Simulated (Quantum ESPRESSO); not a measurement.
**Fe2Ge: non-collinear starts**

The moments of Fe2Ge start in several directions and relax. Which textures last, and at what energy?

Program: Quantum ESPRESSO 7.5. Level of theory: LDA; plane waves with GBRV 1.5 LDA potentials, no spin-orbit coupling. Results are calculated unless marked as measured.

### Step 1. Set-up

It takes space group P6_3/mmc (No. 194, hexagonal). The conventional cell has a = 4.133 Å, b = 4.133 Å, c = 5.009 Å, α = 90.00°, β = 90.00°, γ = 120.00°. Fe has 8 Fe at 2.50 to 2.69 Å and 6 Ge at 2.69 Å nearest. Fe has 5 Ge at 2.39 to 2.50 Å and 6 Fe at 2.69 Å nearest. Nearest to Ge lie 11 Fe at 2.39 to 2.69 Å. Farther neighbours are not listed.

Coordinates:

```cif
data_structure
_symmetry_space_group_name_H-M 'P6_3/mmc'
_symmetry_Int_Tables_number 194
_cell_length_a 4.1329
_cell_length_b 4.1329
_cell_length_c 5.0088
_cell_angle_alpha 90.000
_cell_angle_beta 90.000
_cell_angle_gamma 120.000
_cell_volume 74.09
loop_
_atom_site_label
_atom_site_type_symbol
_atom_site_symmetry_multiplicity
_atom_site_Wyckoff_symbol
_atom_site_fract_x
_atom_site_fract_y
_atom_site_fract_z
_atom_site_occupancy
Fe1 Fe 2 a 0.00000 0.00000 0.00000 1
Fe2 Fe 2 c 0.66667 0.33333 0.75000 1
Ge1 Ge 2 d 0.66667 0.33333 0.25000 1
```

The cell comes from Materials Project 2023-11-01, a database of computed structures, and need not be the stable phase.

### Step 2. Start 1: collinear parallel

File pw.in:

```
&CONTROL
  calculation = 'scf'
  prefix = 'pwscf'
  outdir = './tmp'
  pseudo_dir = './pseudo'
  disk_io = 'nowf'
/
&SYSTEM
  ibrav = 0
  nat = 6
  ntyp = 2
  ecutwfc = 34
  ecutrho = 238
  nbnd = 116
  occupations = 'smearing'
  smearing = 'fd'
  degauss = 0.00734986
  noncolin = .true.
  starting_magnetization(1) = 0.175
  angle1(1) = 0
  angle2(1) = 0
  starting_magnetization(2) = 0
/
&ELECTRONS
  conv_thr = 1.2d-08
  electron_maxstep = 150
  mixing_beta = 0.3
/
ATOMIC_SPECIES
Fe     55.8450 fe_lda_v1.5.uspp.F.UPF
Ge     72.6300 ge_lda_v1.4.uspp.F.UPF
CELL_PARAMETERS bohr
   7.8099888923    0.0000000000    0.0000000000
  -3.9049944461    6.7636487841    0.0000000000
   0.0000000000    0.0000000000    9.4651695062
ATOMIC_POSITIONS crystal
Fe      0.0000000000    0.0000000000    0.0000000000
Fe      0.0000000000    0.0000000000    0.5000000000
Fe      0.6666666700    0.3333333300    0.7500000000
Fe      0.3333333300    0.6666666700    0.2500000000
Ge      0.6666666700    0.3333333300    0.2500000000
Ge      0.3333333300    0.6666666700    0.7500000000
K_POINTS automatic
5 5 4 0 0 0
```

Run with:

```
OMP_NUM_THREADS=1 mpirun -n 8 pw.x -nk 8 -in pw.in > pw.out
```

The log of the run:

```text
Program PWSCF v.7.5 starts

     Message from routine setup:
     using ibrav=0 with symmetry is DISCOURAGED, use correct ibrav instead

     K-points division:     npool     =       8
     Subspace diagonalization in iterative solution of the eigenvalue problem:

     bravais-lattice index     =            0
     lattice parameter (alat)  =       7.8100  a.u.
     unit-cell volume          =     499.9883 (a.u.)^3
     number of atoms/cell      =            6
     number of atomic types    =            2
     number of electrons       =        92.00
     number of Kohn-Sham states=          116
     kinetic-energy cutoff     =      34.0000  Ry
     charge density cutoff     =     238.0000  Ry
     scf convergence threshold =      1.2E-08
     mixing beta               =       0.3000
     number of iterations used =            8  plain     mixing
     Exchange-correlation=  SLA  PZ   NOGX NOGC
                           (   1   1   0   0   0   0   0)
     Noncollinear calculation without spin-orbit

     celldm(1)=   7.809989  celldm(2)=   0.000000  celldm(3)=   0.000000
     celldm(4)=   0.000000  celldm(5)=   0.000000  celldm(6)=   0.000000

     crystal axes: (cart. coord. in units of alat)
               a(1) = (   1.000000   0.000000   0.000000 )
               a(2) = (  -0.500000   0.866025   0.000000 )
               a(3) = (   0.000000   0.000000   1.211931 )

     reciprocal axes: (cart. coord. in units 2 pi/alat)
               b(1) = (  1.000000  0.577350 -0.000000 )
               b(2) = (  0.000000  1.154701  0.000000 )
               b(3) = (  0.000000 -0.000000  0.825129 )

     PseudoPot. # 1 for Fe read from file:
     fe_lda_v1.5.uspp.F.UPF
     Pseudo is Ultrasoft + core correction, Zval = 16.0

     PseudoPot. # 2 for Ge read from file:
     ge_lda_v1.4.uspp.F.UPF
     Pseudo is Ultrasoft + core correction, Zval = 14.0

     atomic species   valence    mass     pseudopotential
     Fe               16.00    55.84500     Fe( 1.00)
     Ge               14.00    72.63000     Ge( 1.00)

     24 Sym. Ops., with inversion, found (12 have fractional translation)

   Cartesian axes

     site n.     atom                  positions (alat units)
         1        Fe     tau(   1) = (   0.0000000   0.0000000   0.0000000  )
         2        Fe     tau(   2) = (   0.0000000   0.0000000   0.6059656  )
         3        Fe     tau(   3) = (   0.5000000   0.2886751   0.9089484  )
         4        Fe     tau(   4) = (  -0.0000000   0.5773503   0.3029828  )
         5        Ge     tau(   5) = (   0.5000000   0.2886751   0.3029828  )
         6        Ge     tau(   6) = (  -0.0000000   0.5773503   0.9089484  )

     number of k points=    15  Fermi-Dirac smearing, width (Ry)=  0.0073
                       cart. coord. in units 2pi/alat
        k(    1) = (   0.0000000   0.0000000   0.0000000), wk =   0.0100000
        k(    2) = (   0.0000000   0.0000000   0.2062823), wk =   0.0200000
        k(    3) = (   0.0000000   0.0000000  -0.4125647), wk =   0.0100000
        k(    4) = (   0.0000000   0.2309401   0.0000000), wk =   0.0600000
        k(    5) = (   0.0000000   0.2309401   0.2062823), wk =   0.1200000
        [... 10 further k-points ...]

     Dense  grid:    30989 G-vectors     FFT dimensions: (  40,  40,  48)

     Smooth grid:    13397 G-vectors     FFT dimensions: (  30,  30,  36)

     Check: negative core charge=   -0.000028
     Generating pointlists ...
     new r_m :   0.2382 (alat units)  1.8600 (a.u.) for type    1
     new r_m :   0.2382 (alat units)  1.8600 (a.u.) for type    2

     Initial potential from superposition of free atoms

     starting charge      87.9986, renormalised to      92.0000

 ==============================================================================
     atom number    1 relative position :    0.0000   0.0000   0.0000
     charge :    14.204738  (integrated on a sphere of radius 0.238)
     magnetization :          0.000000    0.000000    2.456384
     magnetization/charge:    0.000000    0.000000    0.172927
     polar coord.: r, theta, phi [deg] :     2.456384    0.000000  360.000000

 ==============================================================================

 ==============================================================================
     atom number    2 relative position :    0.0000   0.0000   0.6060
     charge :    14.204738  (integrated on a sphere of radius 0.238)
     magnetization :          0.000000    0.000000    2.456384
     magnetization/charge:    0.000000    0.000000    0.172927
     polar coord.: r, theta, phi [deg] :     2.456384    0.000000  360.000000

 ==============================================================================

 ==============================================================================
     atom number    3 relative position :    0.5000   0.2887   0.9089
     charge :    14.274654  (integrated on a sphere of radius 0.238)
     magnetization :          0.000000    0.000000    2.448093
     magnetization/charge:    0.000000    0.000000    0.171499
     polar coord.: r, theta, phi [deg] :     2.448093    0.000000  360.000000

 ==============================================================================

[...]
atom number    5 relative position :    0.5000   0.2887   0.3030
     charge :    12.306441  (integrated on a sphere of radius 0.238)
     magnetization :          0.000000    0.000000    0.045541
     magnetization/charge:    0.000000    0.000000    0.003701
     polar coord.: r, theta, phi [deg] :     0.045541    0.000000  360.000000

 ==============================================================================

 ==============================================================================
     atom number    6 relative position :   -0.0000   0.5774   0.9089
     charge :    12.306441  (integrated on a sphere of radius 0.238)
     magnetization :          0.000000    0.000000    0.045541
     magnetization/charge:    0.000000    0.000000    0.003701
     polar coord.: r, theta, phi [deg] :     0.045541    0.000000  360.000000

 ==============================================================================
     Starting wfcs are  140 randomized atomic wfcs

     Self-consistent Calculation

     iteration #  1     ecut=    34.00 Ry     beta= 0.30
     Davidson diagonalization with overlap
     ethr =  1.00E-02,  avg # of iterations =  2.1

     total energy              =   -1427.15365172 Ry
     estimated scf accuracy    <       3.41464588 Ry

     total magnetization       =    -0.00    -0.00     8.34 Bohr mag/cell
     absolute magnetization    =     8.71 Bohr mag/cell

     iteration #  2     ecut=    34.00 Ry     beta= 0.30
     Davidson diagonalization with overlap
     ethr =  3.71E-03,  avg # of iterations =  2.0

     total energy              =   -1426.95264183 Ry
     estimated scf accuracy    <       2.33255421 Ry

     total magnetization       =    -0.00     0.00     7.64 Bohr mag/cell
     absolute magnetization    =     8.22 Bohr mag/cell

     [... further iterations left out ...]

     iteration # 15     ecut=    34.00 Ry     beta= 0.30
     Davidson diagonalization with overlap
     ethr =  9.10E-11,  avg # of iterations =  2.0

     total energy              =   -1427.42418244 Ry
     estimated scf accuracy    <       0.00000002 Ry

     total magnetization       =     0.00    -0.00     7.35 Bohr mag/cell
     absolute magnetization    =     7.83 Bohr mag/cell

     iteration # 16     ecut=    34.00 Ry     beta= 0.30
     Davidson diagonalization with overlap
     ethr =  2.16E-11,  avg # of iterations =  2.6

 ==============================================================================
     atom number    1 relative position :    0.0000   0.0000   0.0000
     charge :    14.182974  (integrated on a sphere of radius 0.238)
     magnetization :          0.000000   -0.000000    2.313673
     magnetization/charge:    0.000000   -0.000000    0.163130
     polar coord.: r, theta, phi [deg] :     2.313673    0.000000  360.000000

 ==============================================================================

 ==============================================================================
     atom number    2 relative position :    0.0000   0.0000   0.6060
     charge :    14.182974  (integrated on a sphere of radius 0.238)
     magnetization :         -0.000000    0.000000    2.313673
     magnetization/charge:   -0.000000    0.000000    0.163130
     polar coord.: r, theta, phi [deg] :     2.313673    0.000000  360.000000

 ==============================================================================

 ==============================================================================
     atom number    3 relative position :    0.5000   0.2887   0.9089
     charge :    14.334837  (integrated on a sphere of radius 0.238)
     magnetization :         -0.000000   -0.000000    1.380154
     magnetization/charge:   -0.000000   -0.000000    0.096280
     polar coord.: r, theta, phi [deg] :     1.380154    0.000000  360.000000

 ==============================================================================

 ==============================================================================
     atom number    4 relative position :   -0.0000   0.5774   0.3030
     charge :    14.334837  (integrated on a sphere of radius 0.238)
     magnetization :          0.000000    0.000000    1.380154
     magnetization/charge:    0.000000    0.000000    0.096280
     polar coord.: r, theta, phi [deg] :     1.380154    0.000000  360.000000

 ==============================================================================

 ==============================================================================
     atom number    5 relative position :    0.5000   0.2887   0.3030
     charge :    11.742318  (integrated on a sphere of radius 0.238)
     magnetization :          0.000000    0.000000   -0.049205
     magnetization/charge:    0.000000    0.000000   -0.004190
     polar coord.: r, theta, phi [deg] :     0.049205  180.000000  360.000000

 ==============================================================================

 ==============================================================================
     atom number    6 relative position :   -0.0000   0.5774   0.9089
     charge :    11.742318  (integrated on a sphere of radius 0.238)
     magnetization :         -0.000000   -0.000000   -0.049205
     magnetization/charge:   -0.000000   -0.000000   -0.004190
     polar coord.: r, theta, phi [deg] :     0.049205  180.000000  360.000000

 ==============================================================================

     End of self-consistent calculation

     [... lines left out ...]
     the Fermi energy is    16.9881 ev

!    total energy              =   -1427.42418246 Ry
     estimated scf accuracy    <          2.3E-09 Ry
     smearing contrib. (-TS)   =      -0.01584515 Ry
     internal energy E=F+TS    =   -1427.40833731 Ry

     The total energy is F=E-TS. E is the sum of the following terms:
     one-electron contribution =    -666.97215493 Ry
     hartree contribution      =     403.25531063 Ry
     xc contribution           =    -230.21775537 Ry
     ewald contribution        =    -933.47373764 Ry

     total magnetization       =    -0.00     0.00     7.35 Bohr mag/cell
     absolute magnetization    =     7.83 Bohr mag/cell

     convergence has been achieved in  16 iterations

=------------------------------------------------------------------------------=
   JOB DONE.
=------------------------------------------------------------------------------=
```

Wall time 51 s (8 MPI ranks of Arm Neoverse N1, shared host); peak memory 1 GiB; 6.8 min of CPU time.

Spin moment in the atom's sphere by atom:

```
atom  x (μB)  y (μB)  z (μB)  size
 Fe1    0.00    0.00    2.31  2.31
 Fe2    0.00    0.00    2.31  2.31
 Fe3    0.00    0.00    1.38  1.38
 Fe4    0.00    0.00    1.38  1.38
 Ge5    0.00    0.00   -0.05  0.05
 Ge6    0.00    0.00   -0.05  0.05
```

This step gave:

```
smearing term TS       : 0.2156 eV
magnetization          : 0, 0, 7.347 μB
absolute magnetization : 7.825 μB
final state            : ferromagnetic
```

### Step 3. Start 2: random 1

File pw.in:

```
&CONTROL
  calculation = 'scf'
  prefix = 'pwscf'
  outdir = './tmp'
  pseudo_dir = './pseudo'
  disk_io = 'nowf'
/
&SYSTEM
  ibrav = 0
  nat = 6
  ntyp = 5
  ecutwfc = 34
  ecutrho = 238
  nbnd = 116
  occupations = 'smearing'
  smearing = 'fd'
  degauss = 0.00734986
  noncolin = .true.
  starting_magnetization(1) = 0.175
  angle1(1) = 29.423
  angle2(1) = -99.846
  starting_magnetization(2) = 0.1749
  angle1(2) = 98.053
  angle2(2) = 129.546
  starting_magnetization(3) = 0.175
  angle1(3) = 118.818
  angle2(3) = 63.64
  starting_magnetization(4) = 0.175
  angle1(4) = 90
  angle2(4) = -4.588
  starting_magnetization(5) = 0
  nosym = .true.
/
&ELECTRONS
  conv_thr = 1.2d-08
  electron_maxstep = 150
  mixing_beta = 0.3
/
ATOMIC_SPECIES
Fe1    55.8450 fe_lda_v1.5.uspp.F.UPF
Fe2    55.8450 fe_lda_v1.5.uspp.F.UPF
Fe3    55.8450 fe_lda_v1.5.uspp.F.UPF
Fe4    55.8450 fe_lda_v1.5.uspp.F.UPF
Ge     72.6300 ge_lda_v1.4.uspp.F.UPF
CELL_PARAMETERS bohr
   7.8099888923    0.0000000000    0.0000000000
  -3.9049944461    6.7636487841    0.0000000000
   0.0000000000    0.0000000000    9.4651695062
ATOMIC_POSITIONS crystal
Fe1     0.0000000000    0.0000000000    0.0000000000
Fe2     0.0000000000    0.0000000000    0.5000000000
Fe3     0.6666666700    0.3333333300    0.7500000000
Fe4     0.3333333300    0.6666666700    0.2500000000
Ge      0.6666666700    0.3333333300    0.2500000000
Ge      0.3333333300    0.6666666700    0.7500000000
K_POINTS automatic
5 5 4 0 0 0
```

The log of the run:

```text
     [... lines left out ...]
Program PWSCF v.7.5 starts
     [... lines left out ...]
     number of atoms/cell      =            6
     [... lines left out ...]
     number of electrons       =        92.00
     number of Kohn-Sham states=          116
     kinetic-energy cutoff     =      34.0000  Ry
     charge density cutoff     =     238.0000  Ry
     scf convergence threshold =      1.2E-08
     [... lines left out ...]
     Noncollinear calculation without spin-orbit
     [... lines left out ...]
     No symmetry found
     [... lines left out ...]
     number of k points=   100  Fermi-Dirac smearing, width (Ry)=  0.0073
     [... lines left out ...]
     iteration # 55     ecut=    34.00 Ry     beta= 0.30
     [... lines left out ...]
     atom number    1 relative position :    0.0000   0.0000   0.0000
     [... lines left out ...]
     magnetization :         -0.729084    1.268471    1.819950
     [... lines left out ...]
     atom number    2 relative position :    0.0000   0.0000   0.6060
     [... lines left out ...]
     magnetization :         -0.729148    1.269202    1.819433
     [... lines left out ...]
     atom number    3 relative position :    0.5000   0.2887   0.9089
     [... lines left out ...]
     magnetization :         -0.432953    0.752100    1.073138
     [... lines left out ...]
     atom number    4 relative position :   -0.0000   0.5774   0.3030
     [... lines left out ...]
     magnetization :         -0.429609    0.748757    1.076318
     [... lines left out ...]
     atom number    5 relative position :    0.5000   0.2887   0.3030
     [... lines left out ...]
     magnetization :          0.015355   -0.026731   -0.038330
     [... lines left out ...]
     atom number    6 relative position :   -0.0000   0.5774   0.9089
     [... lines left out ...]
     magnetization :          0.015378   -0.026755   -0.038310
     [... lines left out ...]
     the Fermi energy is    16.9880 ev
!    total energy              =   -1427.42418241 Ry
     estimated scf accuracy    <       0.00000001 Ry
     smearing contrib. (-TS)   =      -0.01584627 Ry
     [... lines left out ...]
     total magnetization       =    -2.29     3.99     5.72 Bohr mag/cell
     absolute magnetization    =     7.82 Bohr mag/cell
     convergence has been achieved in  55 iterations
```

Run time: 18 min. Hardware: 8 MPI ranks; peak memory 1.6 GiB.

Spin moment in the atom's sphere by atom:

```
atom  x (μB)  y (μB)  z (μB)  size
 Fe1   -0.73    1.27    1.82  2.34
 Fe2   -0.73    1.27    1.82  2.34
 Fe3   -0.43    0.75    1.07  1.38
 Fe4   -0.43    0.75    1.08  1.38
 Ge5    0.02   -0.03   -0.04  0.05
 Ge6    0.02   -0.03   -0.04  0.05
```

This step gave:

- smearing term TS: 0.2156 eV
- magnetization: -2.295, 3.993, 5.724 μB
- absolute magnetization: 7.824 μB
- final state: ferromagnetic

[end of part 1 of 2]

[Logs and program files are shortened in this print: banners, set-up blocks, solver, clock and traceback lines can be left out without a mark of their own.]

[Logs are printed without paths, hosts, clocks, repeated set-up lines and the standing remarks that a program may print on its own settings, such as how far it seeks lower states.]

[Hosts, paths, dates, database ids (printed as entryN), source tags and the programs' standing remarks are cut or masked in the printed files.]

[Where a cell is said to come from a database of computed structures, the database is the Materials Project.]
